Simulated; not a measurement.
# LiH (001) on Al(100): work function and capacitance, part 3 of 4

How does LiH (001) on Al(100) act as a gate dielectric or work-function layer?

Plane-wave DFT, PBE-D3(BJ), built-in PAW (set soft_1); PAW set soft_1 (the session's first sound run).

So far, work function, upper face (eV): step 2 (the bare metal) 4.31; step 3 (6 atoms, units 1) 3.14.

**6. Film on the metal, relaxed, 8 atoms, units 2**

System of this step: 2 units of LiH (001) on Al(100). The cell holds 8 atoms: 4 Al, 2 Li and 2 H. Its edges and angles: a = 2.885 Å, b = 2.885 Å, c = 28.079 Å, α = 90.0°, β = 90.0°, γ = 90.0°. Regions: metal, 4 atoms (4 Al); film, 4 atoms (2 Li and 2 H). Vacuum lies along c.

The next thickness, treated alike, to see whether the work function has settled and what the added layers screen.

input.yaml reads:

```yaml
crystal:
  lattice:
    - [2.88499567, 0.0, 0.0]
    - [0.0, 2.88499567, 0.0]
    - [0.0, 0.0, 28.0792383477]
  atoms:
    - { symbol: Al, position: [0.5, 0.5, 0.3205215145] }
    - { symbol: Al, position: [0.0, 0.0, 0.3922143227] }
    - { symbol: Al, position: [0.5, 0.5, 0.4639071309] }
    - { symbol: Al, position: [0.0, 0.0, 0.5355999391] }
    - { symbol: Li, position: [0.5, 0.5, 0.6068269423] }
    - { symbol: H, position: [0.0, 0.0, 0.6068269423] }
    - { symbol: Li, position: [0.0, 0.0, 0.6794784855] }
    - { symbol: H, position: [0.5, 0.5, 0.6794784855] }
kpoints:
  mp_grid: { grid: [12, 12, 1] }
hamiltonian:
  xc: pbe
  dispersion: d3bj
  pseudopotentials: { kind: paw, paw: { folder: soft_1 } }
scf:
  occupations: { method: fermi_dirac, width: 0.1 }
  convergence: { dr2_threshold: 1.0e-09 }
efield:
  axis: 3
  dipole_correction: true
  ramp_position: 0.97
  ramp_width: 0.06
relax:
  f_tol: 0.01
  max_steps: 90
  constraints: [{ sites: [0, 1] }]
output:
  dos: { projected: true, e_range: [-8, 6] }
  bader: true
  write_potential: true
  write_density: true
  volumetric_format: npy
  elf: true
```

Command:

```
$ dft run input.yaml --threads 2 --pin off --max-ram 3072MiB --backend cpu --events-out ev --progress --plain --runs-dir out
```

Numbers of over 12 decimals in the logs are rounded to 6 here.

The log of the run:

```text
[...]
Crystal: 8 atoms, lattice volume = 233.709 Å³
Basis set: ecut = 420 eV, 4545 PW (Γ), exchange–correlation on 40×40×384 points (8 copies of the dense FFT grid, shifted against one another)
Bands: 18, of which v1, the nominal top of the filled ones, is band 10 counted from 1 (9 counted from 0)
Symmetry: 8 space group operations
[...]
k-points: 28 of 144
[...]
SCF iter   1: F=—  HF=-2594.798743 eV  |F-HF|=—  |Δ(HF+E_count)|=         —  Δρ=3.04e-2  dr2=1.66e1  ethr=3.10e-3  p=-0.000 e·Å  D=-6.25e-7 V/Å  ΔV_dip=0.00 eV  dr2_dipole=5.32e0  V_vac-E_F(+/−)=6.94/6.94 eV  ⟨swp⟩=11.2  Hψ=4376  notcnv=0  defer=2
[...]
SCF iter  12: F=-2593.140328 eV  HF=-2593.140328 eV  |F-HF|=7.69e-11  |Δ(HF+E_count)|=   1.74e-9  Δρ=6.54e-8  dr2=2.06e-11  ethr=5.00e-12  p=0.083 e·Å  D=6.44e-2 V/Å  ΔV_dip=-1.81 eV  dr2_dipole=2.31e-12  V_vac-E_F(+/−)=2.58/4.39 eV  ⟨swp⟩=11.7  Hψ=3132  notcnv=0
SCF 1 converged in 12 iterations: F = -2593.140328 eV  dr2 = 2.06e-11
[...]
relax step   1: F+E_penalty+E_count = -2593.14032805 eV  Δ(F+E_penalty+E_count) = +0.000e0 eV  max|allowed force component| = 2.588e-1 eV/Å  Δτ_max = 0.0000 Å  (12 SCF iters, accepted)
[...]
SCF iter   8: F=-2593.154461 eV  HF=-2593.154461 eV  |F-HF|=7.16e-10  |Δ(HF+E_count)|=   8.52e-9  Δρ=1.90e-7  dr2=3.91e-10  ethr=5.00e-12  p=0.069 e·Å  D=5.33e-2 V/Å  ΔV_dip=-1.50 eV  dr2_dipole=5.48e-12  V_vac-E_F(+/−)=2.89/4.39 eV  ⟨swp⟩=9.0  Hψ=2929  notcnv=0
SCF 2 converged in 8 iterations: F = -2593.154461 eV  dr2 = 3.91e-10
[...]
relax step   2: F+E_penalty+E_count = -2593.15446074 eV  Δ(F+E_penalty+E_count) = -1.413e-2 eV  max|allowed force component| = 2.062e-1 eV/Å  Δτ_max = 0.0902 Å  (8 SCF iters, accepted)
[...]
SCF iter   1: F=—  HF=-2593.190521 eV  |F-HF|=—  |Δ(HF+E_count)|=         —  Δρ=4.94e-3  dr2=1.04e-1  ethr=4.77e-4  p=0.069 e·Å  D=5.33e-2 V/Å  ΔV_dip=-1.50 eV  dr2_dipole=9.92e-3  V_vac-E_F(+/−)=2.90/4.40 eV  ⟨swp⟩=1.1  Hψ=2361  notcnv=0  defer=13
[...]
eigensolver tolerance schedule calibrated: the retry pair's looser diagonalisation under-reported the residual by θ = 0.08 (0.10/decade); ethr = c·dr2/N_el runs at the constant in force after the calibration composes with the one it found (an armed cap, an earlier calibration), c = 9.2e-2
[...]
SCF iter   2: F=—  HF=-2593.169590 eV  |F-HF|=—  |Δ(HF+E_count)|=   2.09e-2  Δρ=9.07e-4  dr2=8.51e-3  ethr=4.77e-4  p=0.061 e·Å  D=4.74e-2 V/Å  ΔV_dip=-1.33 eV  dr2_dipole=3.72e-4  V_vac-E_F(+/−)=3.06/4.39 eV  ⟨swp⟩=2.4  Hψ=894  notcnv=0  defer=13
[...]
SCF iter   8: F=-2593.168774 eV  HF=-2593.168774 eV  |F-HF|=2.66e-9  |Δ(HF+E_count)|=   3.11e-8  Δρ=3.43e-7  dr2=9.07e-10  ethr=4.60e-12  p=0.066 e·Å  D=5.14e-2 V/Å  ΔV_dip=-1.44 eV  dr2_dipole=1.68e-10  V_vac-E_F(+/−)=2.94/4.39 eV  ⟨swp⟩=8.8  Hψ=3041  notcnv=0
SCF 3 converged in 8 iterations: F = -2593.168774 eV  dr2 = 9.07e-10
relax step   3: F+E_penalty+E_count = -2593.16877430 eV  Δ(F+E_penalty+E_count) = -1.431e-2 eV  max|allowed force component| = 8.594e-2 eV/Å  Δτ_max = 0.1622 Å  (8 SCF iters, accepted)
[...]
relax step   4: F+E_penalty+E_count = -2593.17184692 eV  Δ(F+E_penalty+E_count) = -3.073e-3 eV  max|allowed force component| = 8.901e-3 eV/Å  Δτ_max = 0.0441 Å  (7 SCF iters, accepted)
SCF iter   1: F=—  HF=-2593.172104 eV  |F-HF|=—  |Δ(HF+E_count)|=         —  Δρ=5.09e-4  dr2=1.26e-3  ethr=8.75e-5  p=0.067 e·Å  D=5.16e-2 V/Å  ΔV_dip=-1.45 eV  dr2_dipole=5.09e-6  V_vac-E_F(+/−)=2.94/4.39 eV  ⟨swp⟩=2.1  Hψ=1243  notcnv=0  defer=15
[...]
SCF iter   6: F=-2593.171912 eV  HF=-2593.171912 eV  |F-HF|=2.74e-9  |Δ(HF+E_count)|=   2.20e-8  Δρ=5.06e-7  dr2=9.83e-10  ethr=5.00e-12  p=0.066 e·Å  D=5.09e-2 V/Å  ΔV_dip=-1.43 eV  dr2_dipole=1.46e-11  V_vac-E_F(+/−)=2.96/4.39 eV  ⟨swp⟩=9.6  Hψ=2870  notcnv=0
SCF 5 converged in 6 iterations: F = -2593.171912 eV  dr2 = 9.83e-10
relax step   5: F+E_penalty+E_count = -2593.17191186 eV  Δ(F+E_penalty+E_count) = -6.494e-5 eV  max|allowed force component| = 1.317e-3 eV/Å  Δτ_max = 0.0139 Å  (6 SCF iters, accepted)
[...]
SCF converged after 6 iterations
Free energy (F): -2593.171912 eV
[...]
Internal energy: -2593.113296 eV  (E = F + TS)
E sigma→0 (E₀):  -2593.142604 eV
Entropy (-TS):   -0.058615 eV (-7.327 meV/atom)
Fermi energy:    0.510990 eV
Dipole field:    D = 0.050914 V/Å  (p = 0.065759 e·Å, saw-weighted, corrected)
Work function:   Φ+ = 2.9590 eV   Φ− = 4.3885 eV
[...]
--- Forces (eV/Å), atoms counted from 1 ---
  atom   1  Al    -0.00000000    -0.00000000    -0.02768735
  atom   2  Al     0.00000000     0.00000000     0.02587989
  atom   3  Al     0.00000000    -0.00000000     0.00032375
  atom   4  Al    -0.00000000    -0.00000000    -0.00015523
  atom   5  Li    -0.00000000     0.00000000    -0.00007654
  atom   6  H      0.00000000    -0.00000000     0.00131670
  atom   7  Li     0.00000000     0.00000000     0.00053826
  atom   8  H     -0.00000000     0.00000000    -0.00013932
  max |Σ_I F_I| component: 1.77e-7 eV/Å
--- Band table (eV; the first three rows and the last of 28) ---
  k-point 0: bands = [... 6 lower, -4.2479, -2.7163, -0.7526, 1.9547, 2.9448, 3.9138, 4.4668, 5.3865, ... 4 higher]
  k-point 1: bands = [... 6 lower, -4.1623, -2.6288, -0.6556, 2.0655, 3.0373, 3.9830, 4.0265, 4.5901, ... 4 higher]
  k-point 2: bands = [... 6 lower, -3.9198, -2.3724, -0.3702, 1.6758, 2.4428, 2.9454, 3.3623, 4.3636, ... 4 higher]
  k-point 27: bands = [... 6 lower, -0.8127, -0.8127, -0.7676, -0.6872, 0.6143, 0.8163, 0.9300, 0.9300, ... 4 higher]
--- Relaxed structure (5 steps of the walk, 5 accepted, 0 SCFs on fresh bases) ---
  F+E_penalty+E_count = -2593.17191186 eV   max|allowed force component| = 1.317e-3 eV/Å
  atoms:
    - { symbol: Al, position: [0.500000, 0.500000, 0.320522] }
    - { symbol: Al, position: [0.0, 0.0, 0.392214] }
    - { symbol: Al, position: [0.500000, 0.500000, 0.462404] }
    - { symbol: Al, position: [-2.506001889471844e-18, 0, 0.534275] }
    - { symbol: Li, position: [0.500000, 0.500000, 0.613064] }
    - { symbol: H, position: [1.2934398146093028e-17, 0, 0.613667] }
    - { symbol: Li, position: [6.8445885700285076e-18, 0, 0.683098] }
    - { symbol: H, position: [0.500000, 0.500000, 0.684458] }
--- Bader charges: 8 sites ---
  site symbol  charge [e]  shift [e]
     0     Al      0.0102     0.0000
     1     Al     -0.0193     0.0000
     2     Al      0.0520     0.0000
     3     Al     -0.0436     0.0008
     4     Li      0.8535     0.0022
     5      H     -0.8373     0.0030
     6     Li      0.8600     0.0021
     7      H     -0.8754     0.0021
  estimated error of the sums over rays = 2.6e-4 e
```

Wall time 92 s (2 threads of Arm Neoverse N1, shared host); peak memory 0.43 GiB; 2.5 min of CPU time.

Step by step:

| step | energy less that of the first step (eV) | largest force component (eV/Å) |
| --- | --- | --- |
| 1 | 0.0000 | 0.2588 |
| 2 | -0.0141 | 0.2062 |
| 3 | -0.0284 | 0.0859 |
| 4 | -0.0315 | 0.0089 |
| 5 | -0.0316 | 0.0013 |

Forces are held to the 8 operations that the run works with; a distortion that breaks them can't arise in this run.

The atoms that moved most (Å):

| atom | dx | dy | dz | length |
| --- | --- | --- | --- | --- |
| H6 | 0.000 | 0.000 | 0.192 | 0.192 |
| Li5 | 0.000 | 0.000 | 0.175 | 0.175 |
| H8 | 0.000 | 0.000 | 0.140 | 0.140 |
| Li7 | 0.000 | 0.000 | 0.102 | 0.102 |
| Al3 | 0.000 | 0.000 | -0.042 | 0.042 |
| Al4 | 0.000 | 0.000 | -0.037 | 0.037 |

This step gave:

```
energy at zero smearing        : -2593.1426 eV
work function, upper face      : 2.959 eV
work function, lower face      : 4.389 eV
dipole along the normal        : 0.06576 e·Å
step between the vacuum levels : -1.430 eV
```

The density of states has structure finer than the step of the table below, so its rows give means over 0.5 eV, whole bins alone (the curve runs from -8 to 2 eV). Peaks (eV: height): -4.67: 3.26, -3.79: 3.04, -3.09: 2.81, -0.88: 3.42, -0.56: 3.21, 1.05: 2.61, 1.51: 2.88.

Density of states against energy, zero at the Fermi level; means over each step:

| energy (eV) | density of states (states/eV a cell) |
| --- | --- |
| -7.5 | 0.990 |
| -7.0 | 1.18 |
| -6.5 | 1.34 |
| -6.0 | 1.79 |
| -5.5 | 1.81 |
| -5.0 | 1.50 |
| -4.5 | 2.33 |
| -4.0 | 2.38 |
| -3.5 | 2.22 |
| -3.0 | 2.54 |
| -2.5 | 2.22 |
| -2.0 | 1.74 |
| -1.5 | 1.53 |
| -1.0 | 2.41 |
| -0.5 | 2.19 |
| 0.0 | 1.56 |
| 0.5 | 1.89 |
| 1.0 | 2.39 |
| 1.5 | 2.44 |

Projected DOS per atom over height of the atomic layer and energy from the Fermi level. Layers: Al Al Al Al LiH LiH from below.

Values in states/eV, 22 rows by 6 columns, each cell a mean:
```
0.475 0.308 0.418 0.344 0.084 0.040
0.530 0.450 0.560 0.490 0.055 0.042
0.598 0.403 0.470 0.564 0.050 0.017
0.480 0.335 0.311 0.478 0.041 0.006
0.414 0.256 0.312 0.347 0.045 0.005
0.556 0.407 0.468 0.520 0.060 0.010
0.616 0.469 0.451 0.627 0.083 0.019
0.428 0.300 0.249 0.432 0.038 0.044
0.385 0.329 0.271 0.340 0.052 0.099
0.461 0.333 0.321 0.336 0.079 0.159
0.566 0.420 0.459 0.386 0.110 0.218
0.353 0.319 0.324 0.302 0.128 0.300
0.284 0.284 0.288 0.338 0.157 0.496
0.303 0.309 0.309 0.373 0.142 0.283
0.341 0.401 0.414 0.446 0.151 0.187
0.215 0.223 0.219 0.281 0.188 0.071
0.259 0.281 0.270 0.354 0.247 0.078
0.248 0.321 0.314 0.341 0.187 0.071
0.223 0.312 0.296 0.336 0.124 0.021
0.192 0.267 0.253 0.275 0.089 0.010
0.191 0.286 0.250 0.261 0.074 0.007
0.129 0.208 0.207 0.167 0.017 0.001
```
Columns: height of the atomic layer (Å) from 9 to 19.2 (not evenly spaced); rows upwards: energy from the Fermi level (eV) from -7.95 to 1.95.

ELF in the ca plane at fractional y = 0.000, with atoms of Al and H and Li within 0.2 Å of it. It is the smooth field of the valence electrons, not physical close to the nuclei.

Values in units of 1e-1, 5 rows by 16 columns, each cell a mean:
```
2.7 3.6 3.4 2.5 4.3 3.6 3.3 2.8 7.0 9.8 3.0 4.1 0.1 0.1 0.0 0.0
5.8 5.6 6.0 5.9 5.4 5.2 6.3 6.7 3.7 5.6 1.2 0.6 0.5 0.1 0.0 0.0
6.9 6.4 6.0 6.0 5.7 5.8 6.3 7.0 2.2 1.5 1.0 1.4 0.7 0.1 0.0 0.0
4.8 5.0 5.5 5.0 5.1 4.7 5.6 5.6 4.9 7.9 1.5 0.5 0.4 0.1 0.0 0.0
2.0 3.2 2.8 2.6 4.1 3.2 2.8 2.9 7.5 9.9 3.8 6.3 0.1 0.0 0.0 0.0
```
Columns run along c (16.0 Å, from fractional 0.29 to 0.86 of the cell), rows up along a (2.9 Å). Atoms in or near the plane, at fractional coordinates: Al at (0.39, 0.00), Al at (0.53, 0.00), H at (0.61, 0.00), Li at (0.68, 0.00).

Electrostatic potential energy in the ca plane at fractional y = 0.000, with atoms of Al and H and Li within 0.2 Å of it. With pseudopotentials it is smooth inside the atoms' cores, unlike the true potential.

Ten even steps from '0' (-18 eV) to '9' (4 eV), each cell a mean:
```
98515841689985158416851487200278999999999999
88731114788887311147888898633689999999999999
88875457888888754578999999888899999999999999
88887778888888887889998999999999999999999999
88876678888888876788998999888999999999999999
88752126888887521258998998766789999999999999
98612512789986125126874787400478999999999999
98517961689985179616830287100168999999999999
```
Columns run along c (16.0 Å, from fractional 0.33 to 0.90 of the cell; values clipped at the 3rd and 97th percentile), rows up along a (2.9 Å). Atoms in or near the plane, at fractional coordinates: Al at (0.39, 0.00), Al at (0.53, 0.00), H at (0.61, 0.00), Li at (0.68, 0.00).

Valence density in the ca plane at fractional y = 0.000, with atoms of Al and H and Li within 0.2 Å of it. It is the smooth field of the valence electrons, not physical close to the nuclei.

Values in e/Å³, 5 rows by 16 columns, each cell a mean:
```
0.1 0.1 0.2 0.2 0.2 0.1 0.1 0.3 0.5 0.5 1.6 0.0 0.0 0.0 0.0 0.0
0.2 0.2 0.2 0.2 0.2 0.2 0.2 0.1 0.1 0.1 0.1 0.0 0.0 0.0 0.0 0.0
0.2 0.2 0.2 0.2 0.2 0.2 0.2 0.1 0.1 0.1 0.1 0.0 0.0 0.0 0.0 0.0
0.2 0.2 0.2 0.2 0.2 0.2 0.2 0.1 0.2 0.1 0.1 0.0 0.0 0.0 0.0 0.0
0.1 0.1 0.1 0.1 0.1 0.1 0.1 0.4 0.8 1.0 3.0 0.0 0.0 0.0 0.0 0.0
```
Columns run along c (16.0 Å, from fractional 0.33 to 0.90 of the cell), rows up along a (2.9 Å). Atoms in or near the plane, at fractional coordinates: Al at (0.39, 0.00), Al at (0.53, 0.00), H at (0.61, 0.00), Li at (0.68, 0.00).

The relaxation took 5 steps and lowered the energy by 0.032 eV; the largest force on the free atoms ends at 0.0013 eV/Å.

The work function is now 2.96 eV, -1.35 eV from the bare metal.

**7. Atoms held, 8 atoms, units 2, field 0.1 V/Å**

input.yaml reads:

```yaml
crystal:
  lattice:
    - [2.88499567, 0.0, 0.0]
    - [0.0, 2.88499567, 0.0]
    - [0.0, 0.0, 28.0792383477]
  atoms:
    - { symbol: Al, position: [0.5, 0.5, 0.3205215145] }
    - { symbol: Al, position: [0.0, 0.0, 0.3922143227] }
    - { symbol: Al, position: [0.5, 0.5, 0.4624044075] }
    - { symbol: Al, position: [0.0, 0.0, 0.5342747039] }
    - { symbol: Li, position: [0.5, 0.5, 0.6130636579] }
    - { symbol: H, position: [0.0, 0.0, 0.6136669689] }
    - { symbol: Li, position: [0.0, 0.0, 0.6830980716] }
    - { symbol: H, position: [0.5, 0.5, 0.6844577137] }
kpoints:
  mp_grid: { grid: [12, 12, 1] }
hamiltonian:
  xc: pbe
  dispersion: d3bj
  pseudopotentials: { kind: paw, paw: { folder: soft_1 } }
scf:
  occupations: { method: fermi_dirac, width: 0.1 }
  convergence: { dr2_threshold: 1.0e-10 }
efield:
  axis: 3
  dipole_correction: true
  ramp_position: 0.9673
  ramp_width: 0.0715
  amplitude: 0.1
output:
  write_potential: true
  write_density: true
  volumetric_format: npy
```

The log of the run:

```text
[...]
Crystal: 8 atoms, lattice volume = 233.709 Å³
Basis set: ecut = 420 eV, 4545 PW (Γ)
Bands: 18, of which v1, the nominal top of the filled ones, is band 10 counted from 1 (9 counted from 0)
Symmetry: 8 space group operations
[...]
k-points: 28 of 144
[...]
k-point 0: bands = [... 6 lower, -4.2489, -2.7333, -0.7709, 1.9895, 3.0142, 4.1982, 4.2929, 5.3960, ... 4 higher]
  k-point 1: bands = [... 6 lower, -4.1627, -2.6463, -0.6746, 2.1012, 3.1027, 3.9540, 4.3182, 4.4145, ... 4 higher]
  k-point 2: bands = [... 6 lower, -3.9186, -2.3914, -0.3916, 1.6508, 2.4874, 2.9195, 3.4072, 4.6601, ... 4 higher]
  k-point 27: bands = [... 6 lower, -0.8390, -0.8390, -0.7938, -0.7133, 0.5875, 0.7898, 0.9055, 0.9055, ... 4 higher]
[key lines of the parts left out:]
SCF converged after 12 iterations
Free energy (F): -2593.181550 eV
Fermi energy:    0.484088 eV
Dipole field:    D = 0.096053 V/Å  (p = 0.124058 e·Å, saw-weighted, corrected)
```

Run time: 19 s. Hardware: 2 threads; peak memory 0.41 GiB.

The dipole is 0.124 e·Å.

**8. Single point, 8 atoms, units 2, field -0.1 V/Å**

input.yaml: that of step 7 with these lines changed.

```diff
@@ -28,3 +28,3 @@
   ramp_width: 0.0715
-  amplitude: 0.1
+  amplitude: -0.1
 output:
```

The log of the run:

```text
[...]
Crystal: 8 atoms, lattice volume = 233.709 Å³
Basis set: ecut = 420 eV, 4545 PW (Γ)
Bands: 18, of which v1, the nominal top of the filled ones, is band 10 counted from 1 (9 counted from 0)
Symmetry: 8 space group operations
[...]
k-points: 28 of 144
[...]
k-point 0: bands = [... 6 lower, -4.2398, -2.6923, -0.7278, 1.9075, 2.8493, 3.5887, 4.5274, 5.3097, ... 4 higher]
  k-point 1: bands = [... 6 lower, -4.1547, -2.6044, -0.6300, 2.0173, 2.9498, 3.6946, 4.0183, 4.6473, ... 4 higher]
  k-point 2: bands = [... 6 lower, -3.9138, -2.3464, -0.3423, 1.7069, 2.3856, 2.9782, 3.3035, 4.0207, ... 4 higher]
  k-point 27: bands = [... 6 lower, -0.7798, -0.7798, -0.7348, -0.6546, 0.6475, 0.8492, 0.9611, 0.9611, ... 4 higher]
[key lines of the parts left out:]
SCF converged after 13 iterations
Free energy (F): -2593.168405 eV
Fermi energy:    0.544418 eV
Dipole field:    D = 0.005636 V/Å  (p = 0.007280 e·Å, saw-weighted, corrected)
```

The job ended after 19 s (2 threads; peak memory 0.42 GiB; 36 s of CPU time).

The dipole is 0.00728 e·Å.

**9. Film on the metal, relaxed, 10 atoms, units 3**

System of this step: 3 units of LiH (001) on Al(100). The cell holds 10 atoms: 4 Al, 3 Li and 3 H. Cell: a = 2.885 Å, b = 2.885 Å, c = 30.119 Å, α = 90.0°, β = 90.0°, γ = 90.0°. Regions: metal, 4 atoms (4 Al); film, 6 atoms (3 Li and 3 H). Vacuum lies along c.

The next thickness, treated alike, to see whether the work function has settled and what the added layers screen.

input.yaml reads:

```yaml
crystal:
  lattice:
    - [2.88499567, 0.0, 0.0]
    - [0.0, 2.88499567, 0.0]
    - [0.0, 0.0, 30.1192383477]
  atoms:
    - { symbol: Al, position: [0.5, 0.5, 0.298812337] }
    - { symbol: Al, position: [0.0, 0.0, 0.3656493342] }
    - { symbol: Al, position: [0.5, 0.5, 0.4324863314] }
    - { symbol: Al, position: [0.0, 0.0, 0.4993233286] }
    - { symbol: Li, position: [0.5, 0.5, 0.5657260702] }
    - { symbol: H, position: [0.0, 0.0, 0.5657260702] }
    - { symbol: Li, position: [0.0, 0.0, 0.6334568666] }
    - { symbol: H, position: [0.5, 0.5, 0.6334568666] }
    - { symbol: Li, position: [0.5, 0.5, 0.701187663] }
    - { symbol: H, position: [0.0, 0.0, 0.701187663] }
kpoints:
  mp_grid: { grid: [12, 12, 1] }
hamiltonian:
  xc: pbe
  dispersion: d3bj
  pseudopotentials: { kind: paw, paw: { folder: soft_1 } }
scf:
  occupations: { method: fermi_dirac, width: 0.1 }
  convergence: { dr2_threshold: 1.0e-09 }
efield:
  axis: 3
  dipole_correction: true
  ramp_position: 0.97
  ramp_width: 0.06
relax:
  f_tol: 0.01
  max_steps: 90
  constraints: [{ sites: [0, 1] }]
output:
  write_potential: true
  write_density: true
  volumetric_format: npy
```

The log of the run:

```text
[...]
Crystal: 10 atoms, lattice volume = 250.688 Å³
Basis set: ecut = 420 eV, 4873 PW (Γ), exchange–correlation on 40×40×432 points (8 copies of the dense FFT grid, shifted against one another)
Bands: 22, of which v1, the nominal top of the filled ones, is band 12 counted from 1 (11 counted from 0)
Symmetry: 8 space group operations
[...]
- { symbol: Al, position: [0.5, 0.5, 0.431108] }
    - { symbol: Al, position: [0, 0.0, 0.498198] }
    - { symbol: Li, position: [0.5, 0.5, 0.571759] }
    - { symbol: H, position: [0, 0.0, 0.572640] }
    - { symbol: Li, position: [0, 0.0, 0.637961] }
    - { symbol: H, position: [0.5, 0.5, 0.637349] }
    - { symbol: Li, position: [0.5, 0.5, 0.700947] }
    - { symbol: H, position: [0, 0.0, 0.703004] }
[key lines of the parts left out:]
SCF converged after 8 iterations
Free energy (F): -2814.877318 eV
Fermi energy:    0.612062 eV
Dipole field:    D = 0.047341 V/Å  (p = 0.065586 e·Å, saw-weighted, corrected)
Work function:   Φ+ = 2.9681 eV   Φ− = 4.3939 eV
```

The job ended after 74 s (2 threads; peak memory 0.47 GiB).

Step by step:

| step | energy less that of the first step (eV) | largest force component (eV/Å) |
| --- | --- | --- |
| 1 | 0.0000 | 0.2548 |
| 2 | 0.0001 | 0.4181 |
| 3 | -0.0402 | 0.1225 |
| 4 | -0.0476 | 0.0412 |
| 5 | -0.0485 | 0.0112 |
| 6 | -0.0487 | 0.0026 |

Relaxation step 2 was tried and not accepted.

The run keeps the 8 symmetry operations that it works with, so distortions that break them were not tested.

The atoms that moved most (Å):

| atom | dx | dy | dz | length |
| --- | --- | --- | --- | --- |
| H6 | 0.000 | 0.000 | 0.208 | 0.208 |
| Li5 | 0.000 | 0.000 | 0.182 | 0.182 |
| Li7 | 0.000 | 0.000 | 0.136 | 0.136 |
| H8 | 0.000 | 0.000 | 0.117 | 0.117 |
| H10 | 0.000 | 0.000 | 0.055 | 0.055 |
| Al3 | 0.000 | 0.000 | -0.041 | 0.041 |
| Al4 | 0.000 | 0.000 | -0.034 | 0.034 |
| Li9 | 0.000 | 0.000 | -0.007 | 0.007 |

Final coordinates:

```cif
data_structure
_symmetry_space_group_name_H-M 'P 1'
_symmetry_Int_Tables_number 1
_cell_length_a 2.8850
_cell_length_b 2.8850
_cell_length_c 30.1192
_cell_angle_alpha 90.000
_cell_angle_beta 90.000
_cell_angle_gamma 90.000
_cell_volume 250.69
loop_
_atom_site_label
_atom_site_type_symbol
_atom_site_fract_x
_atom_site_fract_y
_atom_site_fract_z
_atom_site_occupancy
Al1 Al 0.50000 0.50000 0.29881 1
Al2 Al 0.00000 0.00000 0.36565 1
Al3 Al 0.50000 0.50000 0.43111 1
Al4 Al 0.00000 0.00000 0.49820 1
Li5 Li 0.50000 0.50000 0.57176 1
H6 H 0.00000 0.00000 0.57264 1
Li7 Li 0.00000 0.00000 0.63796 1
H8 H 0.50000 0.50000 0.63735 1
Li9 Li 0.50000 0.50000 0.70095 1
H10 H 0.00000 0.00000 0.70300 1
```

The relaxation took 6 steps and lowered the energy by 0.049 eV; the largest force on the free atoms ends at 0.0026 eV/Å.

The work function is now 2.97 eV, -1.34 eV from the bare metal.

(Part 3 of 4 ends here.)

[Logs are printed without paths, hosts, clocks, repeated set-up lines and the standing remarks that a program may print on its own settings, such as how far it seeks lower states.]

[Hosts, paths, dates, database ids (printed as entryN), source tags and the programs' standing remarks are cut or masked in the printed files.]

[Maps of the electrostatic potential energy from the program leave out the sawtooth potential of an applied field or a dipole correction, so their vacuum need not be flat; planar profiles and work functions include it.]
